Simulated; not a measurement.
# SiC/AlN/Hf: a contact from a semiconductor to a metal, part 4 of 5

Aim: where the metal's Fermi level sits in the semiconductor's gap in SiC/AlN/Hf, and what the stack passes. The semiconductor is SiC zinc blende(111), undoped, with its far face capped by hydrogen, and the metal is Hf hcp(0001), with AlN zinc blende(111) between them (whole bilayers). After relaxation the nearest pair at the metal is Hf–Al at 3.23 Å, at a slant. The common net has a side of 3.097 Å, which strains the semiconductor by +0.0 %, the layer between by -0.5 % and the metal by -3.2 %, against typed lattice constants near PBE's. The first steps treat the bulk crystals alone.

PBE DFT, plane waves, PAW files (the session's first sound run).

So far. Step 4 (Relaxing the interfaces): The largest force component on a free atom ends at 0.022 eV/Å. At one or more of this run's solves the program warned of density in the dipole ramp over its bound, where dipole, forces and levels can be off. Step 5 (T(E) from the semiconductor into the metal, atomic …): The semiconductor's channels close between -1.40 and +0.05 eV.

**6. The contact's transmission, atomic planes in the barrier 6, gap between the electrodes 10.35 Å**

Level of this step: PBE DFT, plane waves, PAW files; ballistic transmission by layer matching between semi-infinite leads.

System of this step: SiC/AlN/Hf. The cell holds 39 atoms: 10 C, 10 Si, 3 N, 3 Al, 12 Hf and 1 H. Cell: a = 3.097 Å, b = 3.097 Å, c = 91.332 Å, α = 90.0°, β = 90.0°, γ = 120.0°. Regions: left electrode, 20 atoms (10 C and 10 Si); barrier, 6 atoms (3 N and 3 Al); right electrode, 12 atoms (12 Hf). Vacuum lies along c.

A thicker layer between them.

Input file input.yaml:

```yaml
crystal:
  lattice:
    - [3.097, 0.0, 0.0]
    - [-1.5485, 2.6820806755, 0.0]
    - [0.0, 0.0, 91.3320571183]
  atoms:
    - { symbol: C, position: [0.66666667, 0.33333333, 0.1653307773] }
    - { symbol: Si, position: [0.0, 0.0, 0.1722517792] }
    - { symbol: C, position: [0.0, 0.0, 0.1930173587] }
    - { symbol: Si, position: [0.33333333, 0.66666667, 0.1999383605] }
    - { symbol: C, position: [0.33333333, 0.66666667, 0.2207039401] }
    - { symbol: Si, position: [0.66666667, 0.33333333, 0.2276249419] }
    - { symbol: C, position: [0.66666667, 0.33333333, 0.2483905214] }
    - { symbol: Si, position: [0.0, 0.0, 0.2553115233] }
    - { symbol: C, position: [0.0, 0.0, 0.2760771028] }
    - { symbol: Si, position: [0.33333333, 0.66666667, 0.2829981047] }
    - { symbol: C, position: [0.33333333, 0.66666667, 0.3037636842] }
    - { symbol: Si, position: [0.66666667, 0.33333333, 0.310684686] }
    - { symbol: C, position: [0.66666667, 0.33333333, 0.3314502655] }
    - { symbol: Si, position: [0.0, 0.0, 0.3383712674] }
    - { symbol: C, position: [0.0, 0.0, 0.3591368469] }
    - { symbol: Si, position: [0.33333333, 0.66666667, 0.3660578488] }
    - { symbol: C, position: [0.33333333, 0.66666667, 0.3868234283] }
    - { symbol: Si, position: [0.66666667, 0.33333333, 0.3937444301] }
    - { symbol: C, position: [0.66666667, 0.33333333, 0.4146510709] }
    - { symbol: Si, position: [0.0, 0.0, 0.4211907101] }
    - { symbol: "N", position: [0.0, 0.0, 0.4409070041] }
    - { symbol: Al, position: [0.33333333, 0.66666667, 0.4485309988] }
    - { symbol: "N", position: [0.33333333, 0.66666667, 0.4688662678] }
    - { symbol: Al, position: [0.66666667, 0.33333333, 0.4765228782] }
    - { symbol: "N", position: [0.66666667, 0.33333333, 0.4969302757] }
    - { symbol: Al, position: [0.0, 0.0, 0.5050582909] }
    - { symbol: Hf, position: [0.33333333, 0.66666667, 0.5345532297] }
    - { symbol: Hf, position: [0.66666667, 0.33333333, 0.5618777062] }
    - { symbol: Hf, position: [0.33333333, 0.66666667, 0.590560288] }
    - { symbol: Hf, position: [0.66666667, 0.33333333, 0.6190217211] }
    - { symbol: Hf, position: [0.33333333, 0.66666667, 0.6474831543] }
    - { symbol: Hf, position: [0.66666667, 0.33333333, 0.6759445875] }
    - { symbol: Hf, position: [0.33333333, 0.66666667, 0.7044060207] }
    - { symbol: Hf, position: [0.66666667, 0.33333333, 0.7328674538] }
    - { symbol: Hf, position: [0.33333333, 0.66666667, 0.761328887] }
    - { symbol: Hf, position: [0.66666667, 0.33333333, 0.7897903202] }
    - { symbol: Hf, position: [0.33333333, 0.66666667, 0.8182517534] }
    - { symbol: Hf, position: [0.66666667, 0.33333333, 0.8467131866] }
    - { symbol: H, position: [0.66666667, 0.33333333, 0.1532868134] }
kpoints:
  mp_grid: { grid: [12, 12, 1] }
scf:
  occupations: { method: fermi_dirac, width: 0.1 }
  max_iter: 150
hamiltonian:
  xc: pbe
efield:
  axis: 3
  dipole_correction: true
output:
  transmission:
    kmesh: [18, 18]
    e_range: [-2.5, 2.5]
    de: 0.05
    leads: [[8, 10], [32, 34]]
  dos: { projected: true, e_range: [-6, 5], de: 0.05 }
  write_potential: true
  write_density: true
  volumetric_format: npy
```

On the command line:

```sh
$ dft run input.yaml --threads 4 --pin off --max-ram 12288MiB --backend cpu --events-out ev --progress --plain --runs-dir out
```

Numbers of over 12 decimals in the logs are rounded to 6 here.

The log of the run:

```text
[...]
Crystal: 39 atoms, lattice volume = 758.641 Å³
Basis set: ecut = 420 eV, 14741 PW (Γ)
Bands: 251, of which v1, the nominal top of the filled ones, is band 209 counted from 1 (208 counted from 0)
Symmetry: 6 space group operations
[...]
k-points: 19 of 144 (time reversal used)
[...]
SCF iter   1: F=—  HF=-200316.034417 eV  |F-HF|=—  |Δ(HF+E_count)|=         —  Δρ=1.43e-2  dr2=9.06e2  ethr=1.77e-3  p=-0.016 e·Å  D=-3.80e-3 V/Å  ΔV_dip=0.35 eV  dr2_dipole=7.12e2  V_vac-E_F(+/−)=4.54/4.19 eV  ⟨swp⟩=7.3  Hψ=21140  notcnv=0  defer=128
[...]
SCF iter  19: F=-200314.557282 eV  HF=-200314.557282 eV  |F-HF|=1.28e-7  |Δ(HF+E_count)|=   1.92e-8  Δρ=8.40e-7  dr2=9.67e-8  ethr=2.40e-11  p=-0.071 e·Å  D=-1.70e-2 V/Å  ΔV_dip=1.55 eV  dr2_dipole=3.86e-8  V_vac-E_F(+/−)=4.43/2.87 eV  ⟨swp⟩=18.3  Hψ=20013  notcnv=0
SCF 1 converged in 19 iterations: F = -200314.557282 eV  dr2 = 9.67e-8
[...]
transmission: 245 of 2442 steps passed
transmission: 489 of 2442 steps passed
[...]
transmission: 2442 of 2442 steps passed
[...]
SCF converged after 19 iterations
Free energy (F): -200314.557282 eV
[...]
Internal energy: -200314.141361 eV  (E = F + TS)
E sigma→0 (E₀):  -200314.349322 eV
Entropy (-TS):   -0.415921 eV (-10.665 meV/atom)
Fermi energy:    9.828552 eV
Dipole field:    D = -0.016876 V/Å  (p = -0.070755 e·Å, saw-weighted, corrected)
Work function:   Φ+ = 4.4229 eV   Φ− = 2.8815 eV
[...]
--- Band table (eV; the first three rows and the last of 19) ---
  k-point 0: bands = [... 205 lower, 10.3010, 10.5132, 10.6664, 10.7456, 11.0754, 11.0754, 11.0832, 11.0832, ... 38 higher]
  k-point 1: bands = [... 205 lower, 10.2983, 10.4607, 10.5004, 10.5323, 10.8041, 10.8332, 10.9023, 10.9465, ... 38 higher]
  k-point 2: bands = [... 205 lower, 9.9607, 9.9942, 10.0581, 10.1701, 10.2939, 10.3520, 10.4904, 10.6570, ... 38 higher]
  k-point 18: bands = [... 205 lower, 8.6104, 8.7500, 8.9055, 9.7429, 9.7486, 9.7871, 9.8050, 9.8657, ... 38 higher]
--- Transmission ---
  basis      : 73 plane waves across, 66 finite elements along
  points     : 37, standing for a mesh of 18 x 18
[...]
channels       : 0.000000e0 a spin
[...]
slowest decay  : 0.0135 /Å at (0.5000, 0.0000)
[...]
channels       : 6.296296e-1 a spin
[...]
slowest decay  : 0.0570 /Å at (0.2222, 0.0000)
  junction   : crystal 0 to crystal 1, 26.48 to 62.34 Å
    transmission   : 0.000000e0 a spin
[...]
```

The job ended after 8.5 min (4 threads of Arm Neoverse V1, shared host; peak memory 6.1 GiB).

This step gave:

```yaml
free_energy: -200314.5573 eV
fermi_energy: 9.829 eV
potential_step_in_the_lower_lead: 43.6 meV
potential_step_in_the_upper_lead: 32.9 meV
work_function_upper_face: 4.423 eV
work_function_lower_face: 2.882 eV
dipole_moment: -0.07075 e·Å
dipole_field: -0.01688 V/Å
```

One spin. Transmission, zone mean against energy, zero at the Fermi level:

| energy (eV) | transmission, zone mean |
| --- | --- |
| -2.50 | 0.00122 |
| -2.35 | 6.4e-4 |
| -2.25 | 1.8e-4 |
| -2.10 | 5.7e-5 |
| -1.95 | 1.2e-5 |
| -1.80 | 1.6e-6 |
| -1.70 | 0 |
| -1.55 | 0 |
| -1.40 | 0 |
| -1.30 | 0 |
| -1.15 | 0 |
| -1.00 | 0 |
| -0.90 | 0 |
| -0.75 | 0 |
| -0.60 | 0 |
| -0.45 | 0 |
| -0.35 | 0 |
| -0.20 | 0 |
| -0.05 | 0 |
| 0.00 | 0 |
| 0.05 | 0 |
| 0.20 | 0 |
| 0.35 | 0 |
| 0.45 | 0 |
| 0.60 | 0 |
| 0.75 | 0.0352 |
| 0.90 | 0.0644 |
| 1.00 | 0.120 |
| 1.10 | 0.0985 |
| 1.15 | 0.0950 |
| 1.30 | 0.0534 |
| 1.35 | 0.0690 |
| 1.40 | 0.0655 |
| 1.55 | 0.0364 |
| 1.70 | 0.0406 |
| 1.80 | 0.0500 |
| 1.95 | 0.0527 |
| 2.10 | 0.0553 |
| 2.25 | 0.0565 |
| 2.35 | 0.0679 |
| 2.50 | 0.0533 |

One spin. The open channels, zone mean by energy, zero at the Fermi level:

| energy (eV) | lower lead | upper lead |
| --- | --- | --- |
| -2.50 | 1.17 | 0.667 |
| -2.35 | 0.972 | 0.639 |
| -2.25 | 0.824 | 0.583 |
| -2.10 | 0.657 | 0.627 |
| -1.95 | 0.472 | 0.590 |
| -1.80 | 0.398 | 0.552 |
| -1.70 | 0.306 | 0.491 |
| -1.55 | 0.157 | 0.664 |
| -1.40 | 0.0648 | 0.719 |
| -1.30 | 0 | 0.941 |
| -1.15 | 0 | 1.12 |
| -1.00 | 0 | 1.25 |
| -0.90 | 0 | 1.31 |
| -0.75 | 0 | 1.34 |
| -0.60 | 0 | 1.01 |
| -0.45 | 0 | 0.481 |
| -0.35 | 0 | 0.5 |
| -0.20 | 0 | 0.451 |
| -0.05 | 0 | 0.648 |
| 0.00 | 0 | 0.630 |
| 0.05 | 0.00926 | 0.667 |
| 0.20 | 0.0278 | 1.06 |
| 0.35 | 0.0648 | 1.23 |
| 0.45 | 0.0648 | 1.23 |
| 0.60 | 0.120 | 1.26 |
| 0.75 | 0.176 | 1.22 |
| 0.90 | 0.176 | 1.18 |
| 1.00 | 0.213 | 1.06 |
| 1.15 | 0.306 | 0.935 |
| 1.30 | 0.306 | 0.790 |
| 1.40 | 0.343 | 0.765 |
| 1.55 | 0.361 | 0.793 |
| 1.70 | 0.472 | 0.830 |
| 1.80 | 0.528 | 0.923 |
| 1.95 | 0.565 | 0.948 |
| 2.10 | 0.602 | 1.11 |
| 2.25 | 0.639 | 1.15 |
| 2.35 | 0.639 | 1.09 |
| 2.50 | 0.806 | 1.05 |

Projected DOS an atom over height of the atomic layer and energy from the Fermi level. Layers: H C Si C Si C Si C Si C Si C Si C Si C Si C Si C Si N Al N Al N Al Hf Hf Hf Hf Hf Hf Hf Hf Hf Hf Hf Hf; projections on atoms miss part of the total, and the computed bands can run out at the top of the range; a column is the mean of 3 neighbouring layers, the last of those left over.

Ten even steps from '_' (0.00 states/eV) to '@' (1.55 states/eV), each cell a mean:
```
__________________..::::::
..................--------
..::::..::..::..::==----++
........::::::....======++
..________......__--====++
____..__........__++++++**
____________..____##******
________________..######**
__________________@@@@@@@@
__________________##%%%%%%
__________________==----**
__________________%%@@@@%%
________________..########
........__________++======
..::..::....______==++++++
::==::--::--..__::++====++
::--::--::==::..--========
::==::--::--::--::------::
::==--==------++==........
..--::--::--::==::........
::::::::::--::++::________
::::::::::::::--..________
```
Columns: height of the atomic layer (Å) from 14.9 to 74.7 (not evenly spaced); rows upwards: energy from the Fermi level (eV) from -6 to 5.

The semiconductor's channels close between -1.40 and +0.05 eV. In the worse lead the potential repeats within 44 meV, which the program flags as too much for a lead, so a field runs through the lead, as a polar stacking gives, or the lead is short.

**7. The contact's transmission, atomic planes in the barrier 8, gap between the electrodes 12.92 Å**

System of this step: SiC/AlN/Hf. The cell holds 41 atoms: 10 C, 10 Si, 4 N, 4 Al, 12 Hf and 1 H. Its edges and angles: a = 3.097 Å, b = 3.097 Å, c = 93.895 Å, α = 90.0°, β = 90.0°, γ = 120.0°. Regions: left electrode, 20 atoms (10 C and 10 Si); barrier, 8 atoms (4 N and 4 Al); right electrode, 12 atoms (12 Hf). Vacuum lies along c.

A thicker layer between them.

Input file input.yaml:

```yaml
crystal:
  lattice:
    - [3.097, 0.0, 0.0]
    - [-1.5485, 2.6820806755, 0.0]
    - [0.0, 0.0, 93.8952006847]
  atoms:
    - { symbol: C, position: [0.66666667, 0.33333333, 0.1608175912] }
    - { symbol: Si, position: [0.0, 0.0, 0.1675496641] }
    - { symbol: C, position: [0.0, 0.0, 0.1877483865] }
    - { symbol: Si, position: [0.33333333, 0.66666667, 0.1944804594] }
    - { symbol: C, position: [0.33333333, 0.66666667, 0.2146791818] }
    - { symbol: Si, position: [0.66666667, 0.33333333, 0.2214112547] }
    - { symbol: C, position: [0.66666667, 0.33333333, 0.2416099772] }
    - { symbol: Si, position: [0.0, 0.0, 0.24834205] }
    - { symbol: C, position: [0.0, 0.0, 0.2685407725] }
    - { symbol: Si, position: [0.33333333, 0.66666667, 0.2752728454] }
    - { symbol: C, position: [0.33333333, 0.66666667, 0.2954715678] }
    - { symbol: Si, position: [0.66666667, 0.33333333, 0.3022036407] }
    - { symbol: C, position: [0.66666667, 0.33333333, 0.3224023631] }
    - { symbol: Si, position: [0.0, 0.0, 0.329134436] }
    - { symbol: C, position: [0.0, 0.0, 0.3493331584] }
    - { symbol: Si, position: [0.33333333, 0.66666667, 0.3560652313] }
    - { symbol: C, position: [0.33333333, 0.66666667, 0.3762639537] }
    - { symbol: Si, position: [0.66666667, 0.33333333, 0.3829960266] }
    - { symbol: C, position: [0.66666667, 0.33333333, 0.4033319596] }
    - { symbol: Si, position: [0.0, 0.0, 0.4096930803] }
    - { symbol: "N", position: [0.0, 0.0, 0.4288711605] }
    - { symbol: Al, position: [0.33333333, 0.66666667, 0.436287036] }
    - { symbol: "N", position: [0.33333333, 0.66666667, 0.4560671945] }
    - { symbol: Al, position: [0.66666667, 0.33333333, 0.4635147954] }
    - { symbol: "N", position: [0.66666667, 0.33333333, 0.4833651133] }
    - { symbol: Al, position: [0.0, 0.0, 0.4908127142] }
    - { symbol: "N", position: [0.0, 0.0, 0.5106630322] }
    - { symbol: Al, position: [0.33333333, 0.66666667, 0.5185691695] }
    - { symbol: Hf, position: [0.66666667, 0.33333333, 0.5472589578] }
    - { symbol: Hf, position: [0.0, 0.0, 0.5738375331] }
    - { symbol: Hf, position: [0.66666667, 0.33333333, 0.60173714] }
    - { symbol: Hf, position: [0.0, 0.0, 0.6294216353] }
    - { symbol: Hf, position: [0.66666667, 0.33333333, 0.6571061305] }
    - { symbol: Hf, position: [0.0, 0.0, 0.6847906258] }
    - { symbol: Hf, position: [0.66666667, 0.33333333, 0.7124751211] }
    - { symbol: Hf, position: [0.0, 0.0, 0.7401596164] }
    - { symbol: Hf, position: [0.66666667, 0.33333333, 0.7678441117] }
    - { symbol: Hf, position: [0.0, 0.0, 0.795528607] }
    - { symbol: Hf, position: [0.66666667, 0.33333333, 0.8232131023] }
    - { symbol: Hf, position: [0.0, 0.0, 0.8508975976] }
    - { symbol: H, position: [0.66666667, 0.33333333, 0.1491024024] }
kpoints:
  mp_grid: { grid: [12, 12, 1] }
scf:
  occupations: { method: fermi_dirac, width: 0.1 }
  max_iter: 150
hamiltonian:
  xc: pbe
efield:
  axis: 3
  dipole_correction: true
output:
  transmission:
    kmesh: [18, 18]
    e_range: [-2.5, 2.5]
    de: 0.05
    leads: [[8, 10], [34, 36]]
  dos: { projected: true, e_range: [-6, 5], de: 0.05 }
  write_potential: true
  write_density: true
  volumetric_format: npy
```

The log of the run:

```text
[...]
Crystal: 41 atoms, lattice volume = 779.931 Å³
Basis set: ecut = 420 eV, 15157 PW (Γ)
Bands: 255, of which v1, the nominal top of the filled ones, is band 213 counted from 1 (212 counted from 0)
Symmetry: 6 space group operations
[...]
k-points: 19 of 144 (time reversal used)
[...]
points     : 37, standing for a mesh of 18 x 18
[...]
channels       : 0.000000e0 a spin
[...]
slowest decay  : 0.0159 /Å at (0.5000, 0.0000)
[...]
channels       : 6.296296e-1 a spin
[...]
slowest decay  : 0.0567 /Å at (0.2222, 0.0000)
  junction   : crystal 0 to crystal 1, 26.48 to 63.70 Å
    transmission   : 0.000000e0 a spin
[...]
[key lines of the parts left out:]
SCF converged after 20 iterations
Free energy (F): -201238.726121 eV
Fermi energy:    9.823614 eV
Dipole field:    D = -0.016614 V/Å  (p = -0.071611 e·Å, saw-weighted, corrected)
Work function:   Φ+ = 4.4331 eV   Φ− = 2.8731 eV
```

Elapsed: 9.3 min, on 4 threads; peak memory 6.4 GiB; 36 min of CPU time.

The semiconductor's channels close between -1.40 and +0.05 eV. In the worse lead the potential repeats within 43 meV, which the program flags as too much for a lead, so a field runs through the lead, as a polar stacking gives, or the lead is short.

**8. Comparing the runs**

Times are for 4 threads of Arm Neoverse V1, shared host. The runs compared:

| no. | gap between the electrodes (Å) | potential step in the lower lead (meV) | time | memory (GiB) |
| --- | --- | --- | --- | --- |
| 1 | 7.79 | 43.4 | 8.1 min | 5.8 |
| 2 | 10.35 | 43.6 | 8.5 min | 6.1 |
| 3 | 12.92 | 43.1 | 9.3 min | 6.4 |

The runs together. Transmission, zone mean against energy, zero at the Fermi level:

| energy (eV) | 7.79 | 10.35 | 12.92 |
| --- | --- | --- | --- |
| -2.400 | 0.00629 | 8.6e-4 | 1.5e-4 |
| -2.200 | 0.00104 | 9.2e-5 | 1.9e-5 |
| -2.000 | 2.8e-4 | 2.8e-5 | 3.4e-6 |
| -1.800 | 1.6e-5 | 1.6e-6 | 2.0e-7 |
| -1.600 | 0 | 0 | 0 |
| -1.400 | 0 | 0 | 0 |
| -1.200 | 0 | 0 | 0 |
| -1.000 | 0 | 0 | 0 |
| -0.800 | 0 | 0 | 0 |
| -0.600 | 0 | 0 | 0 |
| -0.400 | 0 | 0 | 0 |
| -0.200 | 0 | 0 | 0 |
| 0.000 | 0 | 0 | 0 |
| 0.200 | 0 | 0 | 0 |
| 0.400 | 0 | 0 | 0 |
| 0.600 | 0 | 0 | 0 |
| 0.800 | 0.0471 | 0.0290 | 0.0193 |
| 1.000 | 0.152 | 0.120 | 0.102 |
| 1.100 | 0.134 | 0.0985 | 0.0950 |
| 1.150 | 0.108 | 0.0950 | 0.106 |
| 1.200 | 0.0839 | 0.0834 | 0.0959 |
| 1.350 | 0.0809 | 0.0690 | 0.0798 |
| 1.400 | 0.0786 | 0.0655 | 0.0781 |
| 1.600 | 0.0449 | 0.0367 | 0.0441 |
| 1.800 | 0.0645 | 0.0500 | 0.0527 |
| 2.000 | 0.0510 | 0.0540 | 0.0525 |
| 2.200 | 0.0389 | 0.0560 | 0.0433 |
| 2.400 | 0.0549 | 0.0531 | 0.0302 |

(Continued in part 5 of 5.)

[Logs are printed without paths, hosts, clocks, repeated set-up lines and the standing remarks that a program may print on its own settings, such as how far it seeks lower states.]

[Hosts, paths, dates, database ids (printed as entryN), source tags and the programs' standing remarks are cut or masked in the printed files.]
